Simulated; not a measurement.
# (AlN)1(GaN)2 [001] superlattice, started as zinc blende: phonon inputs changed

Aim: a phonon run on (AlN)1(GaN)2 [001] superlattice, started as zinc blende at the usual settings, then tests of other inputs against it.

Calculated with an electronic-structure code; DFT PBEsol, scalar-relativistic, plane waves, PAW.

The structure was built from a prototype and need not be the compound's stable phase.

### 1. The structure

It takes space group I-4m2 (No. 119, tetragonal). The conventional cell has a = 3.156 Å, b = 3.156 Å, c = 13.341 Å, α = 90.00°, β = 90.00°, γ = 90.00°. Nearest to Al lie 4 N at 1.90 Å. Nearest to Ga lie 4 N at 1.94 to 1.95 Å. N has 2 Al at 1.90 Å and 2 Ga at 1.95 Å nearest. N has 4 Ga at 1.94 Å nearest. Farther neighbours and most contacts between anions are not listed.

Structure file:

```
Al Ga N
1.0
     2.23130    2.23130    0.00000
    -2.23130    2.23130    0.00000
     2.23130    0.00000    6.67065
Al Ga N
1 2 3
Cartesian
  0.0000 0.0000 0.0000
  0.0000 2.2313 2.1996
  2.2313 2.2313 4.4710
  1.1156 1.1156 1.0550
  1.1156 3.3469 3.3353
  1.1156 1.1156 5.6156
```

### 2. Modes at Γ

The cell comes from relaxations at this level that are not shown. The zone centre is the only wavevector solved here; it holds the modes that light can see, as far as symmetry allows. The response to a homogeneous field gives the Born charges and the dielectric tensor, and its change with displacement the Raman tensors.

input.yaml

```yaml
crystal:
  lattice:
    - [2.231299006, 2.231299006, 0.0]
    - [-2.231299006, 2.231299006, 0.0]
    - [2.231299006, 0.0, 6.6706507671]
  atoms:
    - { symbol: Al, position: [0.0, 0.0, 0.0] }
    - { symbol: Ga, position: [0.335126469, 0.664873531, 0.3297470621] }
    - { symbol: Ga, position: [0.664873531, 0.335126469, 0.6702529379] }
    - { symbol: "N", position: [0.4209218454, 0.0790781545, 0.1581563091] }
    - { symbol: "N", position: [0.75, 0.75, 0.5] }
    - { symbol: "N", position: [0.0790781545, 0.4209218455, 0.8418436909] }
kpoints:
  mp_grid: { grid: [8, 8, 8] }
hamiltonian:
  xc: pbesol
scf:
  occupations: { method: fixed }
output:
  eigenvalues: true
phonons:
  method: dfpt
  dielectric: true
  rigid_motions: translations
  raman: true
```

Started as:

```sh
$ dft run input.yaml --threads 8 --pin off --max-ram 14336MiB --backend cpu --events-out ev --progress --plain --runs-dir out
```

Numbers of over 12 decimals in the logs are rounded to 6 here.

The log of the run:

```text
Warning: crystal.symmetry: narrowed to the stabiliser of the run's FFT grids — unitary ops 8 → 2. A phonons.method: dfpt run fills in the rows of the dynamical matrix that it does not solve by its symmetry operations, which is exact only for operations that map its FFT grids onto themselves: filled in by any other, the frequencies could depend on the order in which like atoms are typed, or, by more than the grids' own error, on where the crystal sits among the grids' points. Excluded: 6 operations. The run can therefore solve more perturbations, solve them on more k-points, or both, and cost more. [rest of the remark cut]
Engine: dft, aarch64-unknown-linux-gnu
Pseudopotentials: kind: paw
Pseudopotential: Al, paw, valence charge 3, recommended cutoff 420 eV (normal), Al.paw
Pseudopotential: Ga, paw, valence charge 13, recommended cutoff 420 eV (normal), Ga.paw
Pseudopotential: N, paw, valence charge 5, recommended cutoff 420 eV (normal), N.paw
Functional definition: PBEsol
  exchange = pbesol_x
  correlation = pbesol_c
Crystal: 6 atoms, lattice volume = 66.422 Å³
Basis set: ecut = 420 eV, 1299 PW (Γ), exchange–correlation on 48×48×96 points (8 copies of the dense FFT grid, shifted against one another)
Bands: 28, of which v1, the nominal top of the filled ones, is band 22 counted from 1 (21 counted from 0)
Symmetry: 8 space group operations
k-points: 260 of 512 (irreducible under 1 space group operation, time reversal used)
Non-local potential: Al, projectors of the file, l = 0: 2, l = 1: 2, l = 2: 1
Non-local potential: Ga, projectors of the file, l = 0: 2, l = 1: 2, l = 2: 3, l = 3: 1
Non-local potential: N, projectors of the file, l = 0: 2, l = 1: 2, l = 2: 1
PAW form: soft (Blöchl's): semilocal exchange-correlation on the pseudo side does not see the compensation charge
PAW frozen core: Al, regenerated for the run's functional, and the local potential with it (the file was generated under x = pbe(κ = 0.804, μ = 0.219515), c = pbe(β = 0.066725))
PAW frozen core: Ga, regenerated for the run's functional, and the local potential with it (the file was generated under x = pbe(κ = 0.804, μ = 0.219515), c = pbe(β = 0.066725))
PAW frozen core: N, regenerated for the run's functional, and the local potential with it (the file was generated under x = pbe(κ = 0.804, μ = 0.219515), c = pbe(β = 0.066725))
PAW one-centre angular grid: Al, 110 points (default); XC on 64 Gauss nodes
PAW one-centre angular grid: Ga, 590 points (default); XC on 64 Gauss nodes
PAW one-centre angular grid: N, 110 points (default); XC on 64 Gauss nodes
Initial density: superposition of atomic densities (neutral atoms: chi_scale 0, normalization atom), corrected by the library's trained network
Initial wavefunctions: pseudopotential atomic-orbital guess
Functional: x = pbesol(κ = 0.804, μ = 0.123457), c = pbesol(β = 0.046)
SCF iter   1: F=—  HF=-9151.599207 eV  |F-HF|=—  |Δ(HF+E_count)|=         —  Δρ=1.15e-2  dr2=8.84e-2  ethr=1.77e-3  ⟨swp⟩=4.8  Hψ=26612  notcnv=0  defer=1018
preconditioner: auto → Resta (q_TF=auto, 2.547 Å⁻¹)  ε∞=4.6  [insulator: Δε(μ)=2.302 eV  Ē_g=15.929 eV  n_scr=20 (ndim 8)  ℏωp=30.2 eV  f_vac=0.000  ε∞_Penn≈4.6]
SCF iter   2: F=—  HF=-9151.574415 eV  |F-HF|=—  |Δ(HF+E_count)|=   2.48e-2  Δρ=1.76e-3  dr2=2.09e-3  ethr=2.01e-4  ⟨swp⟩=2.3  Hψ=12389  notcnv=0  defer=1039
SCF iter   3: F=—  HF=-9151.574131 eV  |F-HF|=—  |Δ(HF+E_count)|=   2.84e-4  Δρ=8.66e-4  dr2=4.44e-4  ethr=4.75e-6  ⟨swp⟩=2.6  Hψ=10698  notcnv=0  defer=1039
SCF iter   4: F=—  HF=-9151.574113 eV  |F-HF|=—  |Δ(HF+E_count)|=   1.80e-5  Δρ=2.08e-4  dr2=2.88e-5  ethr=1.01e-6  ⟨swp⟩=2.7  Hψ=12923  notcnv=0  defer=1013
SCF iter   5: F=—  HF=-9151.574096 eV  |F-HF|=—  |Δ(HF+E_count)|=   1.63e-5  Δρ=1.07e-4  dr2=4.46e-6  ethr=6.55e-8  ⟨swp⟩=2.0  Hψ=12704  notcnv=0  defer=286
SCF iter   6: F=—  HF=-9151.574096 eV  |F-HF|=—  |Δ(HF+E_count)|=   9.31e-7  Δρ=2.81e-5  dr2=5.73e-7  ethr=1.01e-8  ⟨swp⟩=2.0  Hψ=12275  notcnv=0  defer=270
SCF iter   7: F=—  HF=-9151.574095 eV  |F-HF|=—  |Δ(HF+E_count)|=   6.82e-8  Δρ=7.29e-6  dr2=3.10e-8  ethr=1.30e-9  ⟨swp⟩=2.8  Hψ=12259  notcnv=0  defer=270
SCF iter   8: F=—  HF=-9151.574095 eV  |F-HF|=—  |Δ(HF+E_count)|=   6.17e-9  Δρ=1.98e-6  dr2=1.68e-9  ethr=7.04e-11  ⟨swp⟩=3.0  Hψ=12693  notcnv=0  defer=270
SCF iter   9: F=-9151.574095 eV  HF=-9151.574095 eV  |F-HF|=3.46e-11  |Δ(HF+E_count)|=   1.88e-9  Δρ=3.67e-7  dr2=6.77e-11  ethr=1.00e-12  ⟨swp⟩=9.4  Hψ=44937  notcnv=0
SCF 1 converged in 9 iterations: F = -9151.574095 eV  dr2 = 6.77e-11
  greatest PAW one-centre occupation: 0.995 electrons in one spin orbital (limit 2), on the Ga atom at site 1 (counted from 0), in its partial waves of l = 2
NSCF: frozen V_eff on 3 k-points
DFPT response loops at Γ: preconditioner auto → Resta (q_TF=auto, 2.547 Å⁻¹)  ε∞=5.0 (no band partly filled); β = 1.00, the filter's whole step (`scf.mixing.beta` (0.50) is not read by the response loops at its default; to damp them type it under 1.00, their step now; it binds the ground state too); Broyden in place of MSR1
── the response to a field inside a basis, on 10×10×8 k-points: an SCF that follows is theirs, and a resumed run solves both again ──
Bands: 23, of which v1, the nominal top of the filled ones, is band 22 counted from 1 (21 counted from 0)
k-points: 220
Initial density: handed on by an earlier stage of this run
Initial wavefunctions: pseudopotential atomic-orbital guess (no wavefunctions were taken with the density)
Eigensolver: Dense (220 Hₖ)
SCF iter   1: F=—  HF=-9151.559087 eV  |F-HF|=—  |Δ(HF+E_count)|=         —  Δρ=4.10e-4  dr2=2.84e-5  ethr=1.00e-1
preconditioner: auto → Resta (q_TF=auto, 2.547 Å⁻¹)  ε∞=5.8  [insulator: Δε(μ)=2.483 eV  Ē_g=13.797 eV  n_scr=20 (ndim 8)  ℏωp=30.2 eV  f_vac=0.000  ε∞_Penn≈5.8]
SCF iter   2: F=—  HF=-9151.559094 eV  |F-HF|=—  |Δ(HF+E_count)|=   6.80e-6  Δρ=2.57e-4  dr2=1.59e-5  ethr=6.46e-8
SCF iter   3: F=—  HF=-9151.559096 eV  |F-HF|=—  |Δ(HF+E_count)|=   1.89e-6  Δρ=4.41e-5  dr2=4.83e-7  ethr=3.61e-8
SCF iter   4: F=—  HF=-9151.559094 eV  |F-HF|=—  |Δ(HF+E_count)|=   1.83e-6  Δρ=9.69e-6  dr2=3.52e-8  ethr=1.10e-9
SCF iter   5: F=—  HF=-9151.559094 eV  |F-HF|=—  |Δ(HF+E_count)|=   8.55e-8  Δρ=4.37e-6  dr2=7.93e-9  ethr=7.99e-11
SCF iter   6: F=—  HF=-9151.559094 eV  |F-HF|=—  |Δ(HF+E_count)|=   9.65e-9  Δρ=1.51e-6  dr2=7.00e-10  ethr=1.80e-11
SCF iter   7: F=—  HF=-9151.559094 eV  |F-HF|=—  |Δ(HF+E_count)|=  1.36e-10  Δρ=7.00e-7  dr2=3.11e-10  ethr=1.59e-12
SCF iter   8: F=-9151.559094 eV  HF=-9151.559094 eV  |F-HF|=3.64e-12  |Δ(HF+E_count)|=  5.46e-11  Δρ=1.03e-7  dr2=6.43e-12  ethr=1.00e-12
SCF 1 converged in 8 iterations: F = -9151.559094 eV  dr2 = 6.43e-12
  greatest PAW one-centre occupation: 0.995 electrons in one spin orbital (limit 2), on the Ga atom at site 2 (counted from 0), in its partial waves of l = 2
DFPT response loops at Γ: preconditioner auto → Resta (q_TF=auto, 2.547 Å⁻¹)  ε∞=4.9 (no band partly filled); β = 1.00, the filter's whole step (`scf.mixing.beta` (0.50) is not read by the response loops at its default; to damp them type it under 1.00, their step now; it binds the ground state too); Broyden in place of MSR1
DFPT response loops at Γ: mixed as the last ones told, above
WARN: field response: ε∞ stands inside a basis, on 10×10×8 points; the force constants stand on the 8×8×8 k-mesh, whose period is 11.50 times the interband length at k = (0.0000, 0.0000, 0.0000), direct gap 2.385 eV, under 14: take them and everything formed from them as unconverged, and compare with a denser kpoints.mp_grid
SCF converged after 9 iterations
Free energy (F): -9151.574095 eV
Harris-Foulkes:  -9151.574095 eV  (|F-HF|=3.46e-11)
Internal energy: -9151.574095 eV  (E = F + TS)
E sigma→0 (E₀):  -9151.574095 eV
Fermi energy:    8.758029 eV
--- Per-component energies (eV) ---
  E_band       = -11.048547
  E_kinetic    = 651.893025
  E_local      = -4680.644044  (includes V_loc(G=0)·N_el)
  E_nonlocal   = 1006.568341
  E_hartree    = 2141.742707
  E_xc         = -356.027522
  E_vxc        = -375.132893  (∫ρ·V_xc dr)
  E_paw        = -4729.512270  (= ΣΔE_a)
  E_vpaw       = -897.218690  (= ΣTr[D̂ρ^β])
  E_aug_tail   = 0.000141  (compensation charges beyond the density's cutoff)
  E_ewald      = -3187.423866
  E_core_change = 1.829391  (= ΣΔE_core)
  E_smearing   = -0.000000  (= −TS)
  E_closure    = -0.000000  (closes the sum)
  Σ components = -9151.574095   (vs F -9151.574095, Δ=0.00e0)
--- Band table (eV; the first three rows and the last of 260) ---
  k-point 0: bands = [... 18 lower, 6.9292, 8.6474, 8.7580, 8.7580, 11.1427, 13.1548, 13.1557, 16.0866, ... 2 higher]
  k-point 1: bands = [... 18 lower, 7.0865, 8.4389, 8.7085, 8.7085, 11.3624, 12.7382, 13.5492, 16.0247, ... 2 higher]
  k-point 2: bands = [... 18 lower, 7.3569, 7.9682, 8.5700, 8.5700, 11.8307, 12.4409, 13.7473, 15.9264, ... 2 higher]
  k-point 259: bands = [... 18 lower, 5.6000, 5.6204, 6.3012, 6.3242, 11.9311, 13.8495, 14.0638, 15.5094, ... 2 higher]
--- Phonons (Γ-DFPT): 12 representative perturbations + reference, on 260 of 512 k-points (Σ response iterations 40) ---
  ASR residual: 1.421e-4 → 0.000e0 eV/Å²; symmetrization residual: 2.221e-6 eV/Å²
  The last average, over the group as it would stand without the narrowing to the FFT grids, took up to 1.024e-5 eV/Å² of the zone centre's force constants
  ASR residual per site (eV/Å²): 1.34e-4 4.45e-5 4.45e-5 1.32e-4 1.42e-4 1.32e-4
  Γ frequencies (cm⁻¹): 0.00 0.00 0.00 172.12 172.12 241.49 241.49 286.35 387.47 554.59 554.59 577.65 589.15 589.15 659.98 659.98 698.39 732.85
  ε∞ (high-frequency dielectric tensor):
        5.458577     0.000000    -0.000000
        0.000000     5.458577    -0.000000
       -0.000000    -0.000000     5.433693
  ε⁰ (static dielectric tensor: ions relaxed, cell fixed):
        9.736665     0.000000     0.000000
        0.000000     9.736665     0.000000
        0.000000     0.000000     9.774064
  ε⁰ − ε∞ (ionic part):
        4.278089     0.000000     0.000000
        0.000000     4.278089     0.000000
        0.000000     0.000000     4.340371
  softest optical mode at Γ: 172.12 cm⁻¹; the repairs (sum rule, projections) moved no ω² at Γ by more than (2.74 cm⁻¹)²
  Born effective charges Z* (e; rows j = field, columns β = displacement):
    site 0:
         2.51873    0.00000    0.00000
         0.00000    2.51873   -0.00000
         0.00000   -0.00000    2.77898
    site 1:
         2.64022    0.00858    0.00000
         0.00858    2.64022   -0.00000
         0.00000   -0.00000    2.53335
    site 2:
         2.64022   -0.00858    0.00000
        -0.00858    2.64022   -0.00000
         0.00000   -0.00000    2.53335
    site 3:
        -2.59644    0.11635   -0.00000
         0.11635   -2.59644    0.00000
        -0.00000    0.00000   -2.67930
    site 4:
        -2.60628    0.00000    0.00000
         0.00000   -2.60628    0.00000
        -0.00000    0.00000   -2.48708
    site 5:
        -2.59644   -0.11635   -0.00000
        -0.11635   -2.59644    0.00000
        -0.00000    0.00000   -2.67930
  Z* charge neutrality: 5.831e-3 e pre-enforcement
  solved inside a basis spanned on kpoints, on 10×10×8 k-points transformed towards the longest dipole: ε∞ is read to err by 2.5e-2, Z* by 2.7e-2 e (field_mesh: kpoints solves on kpoints); Z* is corrected for what the basis lacks
  Raman tensors (in the event stream and the table raman_tensors.tsv): an entry may err by 9.0e-3 Å², one of the second-order susceptibility by 2.0e-2 pm/V (basis, points and sum rule); their sum over the sites missed zero by 2.094e-4 Å² ahead of its enforcement
  optical modes at Γ without the LO–TO term, one row a degenerate level:
      ω (cm⁻¹)  modes    IR ((D/Å)²/amu)  static Raman (Å⁴/amu)  depolarisation
        172.12      2             0.0000                 0.5195           0.750
        241.49      2             0.4774                 0.7732           0.750
        286.35      1             0.0000                 3.9279           0.022
        387.47      1             1.3128                 1.3937           0.750
        554.59      2            62.4636                52.3580           0.750
        577.65      1            40.2360                22.3371           0.750
        589.15      2             0.0822                 8.1288           0.750
        659.98      2            23.9330                 7.7902           0.750
        698.39      1             0.0000                14.9120           0.001
        732.85      1             3.1378                 0.1934           0.750
  optical modes at Γ + LO–TO along q̂ = [1.0000, 0.0000, 0.0000]:
      ω (cm⁻¹)  modes    IR ((D/Å)²/amu)  static Raman (Å⁴/amu)  depolarisation
        172.12      1             0.0000                 0.2598           0.750
        172.12      1             0.0000                 0.2590           0.750
        241.49      1             0.2387                 0.3866           0.750
        242.99      1             0.0642                 0.5444           0.750
        286.35      1             0.0000                 3.9279           0.022
        387.47      1             1.3128                 1.3937           0.750
        554.59      1            31.2318                26.1790           0.750
        577.65      1            40.2360                22.3371           0.750
        589.08      1             0.0050                 5.3036           0.750
        589.15      1             0.0411                 4.0644           0.750
        620.36      1             2.9157                 7.7511           0.750
        659.98      1            11.9665                 3.8951           0.750
        698.39      1             0.0000                14.9120           0.001
        732.85      1             3.1378                 0.1934           0.750
        783.20      1            40.4932                47.1068           0.750
  optical modes at Γ + LO–TO along q̂ = [0.0000, 1.0000, 0.0000]:
      ω (cm⁻¹)  modes    IR ((D/Å)²/amu)  static Raman (Å⁴/amu)  depolarisation
        172.12      1             0.0000                 0.2598           0.750
        172.12      1             0.0000                 0.2590           0.750
        241.49      1             0.2387                 0.3866           0.750
        242.99      1             0.0642                 0.5444           0.750
        286.35      1             0.0000                 3.9279           0.022
        387.47      1             1.3128                 1.3937           0.750
        554.59      1            31.2318                26.1790           0.750
        577.65      1            40.2360                22.3371           0.750
        589.08      1             0.0050                 5.3036           0.750
        589.15      1             0.0411                 4.0644           0.750
        620.36      1             2.9157                 7.7511           0.750
        659.98      1            11.9665                 3.8951           0.750
        698.39      1             0.0000                14.9120           0.001
        732.85      1             3.1378                 0.1934           0.750
        783.20      1            40.4932                47.1068           0.750
  optical modes at Γ + LO–TO along q̂ = [0.0000, 0.0000, 1.0000]:
      ω (cm⁻¹)  modes    IR ((D/Å)²/amu)  static Raman (Å⁴/amu)  depolarisation
        172.12      2             0.0000                 0.5195           0.750
        241.49      2             0.4774                 0.7732           0.750
        286.35      1             0.0000                 3.9279           0.022
        391.67      1             0.2319                 0.7386           0.750
        554.59      2            62.4636                52.3580           0.750
        589.15      2             0.0822                 8.1288           0.750
        659.98      2            23.9330                 7.7902           0.750
        698.39      1             0.0000                14.9120           0.001
        705.51      1             8.1001                19.1186           0.750
        796.11      1            36.3546                27.8762           0.750
```

It took 7.3 min on 8 threads of Arm Neoverse V2, shared host; peak memory 3.8 GiB; 56 min of CPU time.

Numbers from this step:

```yaml
gap_on_the_k_mesh: 2.385 eV
volume_per_atom: 11.07 Å³
sum_rule_residual_before_enforcement: 1.42e-4 eV/Å²
miss_of_the_charge_sum_rule: 0.005831 e
estimated_error_of_the_dielectric_tensor: 0.02487
estimated_error_of_the_born_charges: 0.02706 e
point_group: -42m
highest_optical_mode_at_the_zone_centre_no_lo_to_term: 732.9 cm⁻¹
lowest_optical_zone_centre_mode: 172.1 cm⁻¹
mean_high_frequency_dielectric_constant: 5.450
largest_born_charge_third_of_the_trace: -2.624 e
mean_static_dielectric_constant: 9.749
top_of_the_zone_centre_spectrum_with_the_field: 796.1 cm⁻¹
```

[end of part 1 of 2]

[Logs are printed without paths, hosts, clocks, repeated set-up lines and the standing remarks that a program may print on its own settings, such as how far it seeks lower states.]

[Hosts, paths, dates, database ids (printed as entryN), source tags and the programs' standing remarks are cut or masked in the printed files.]
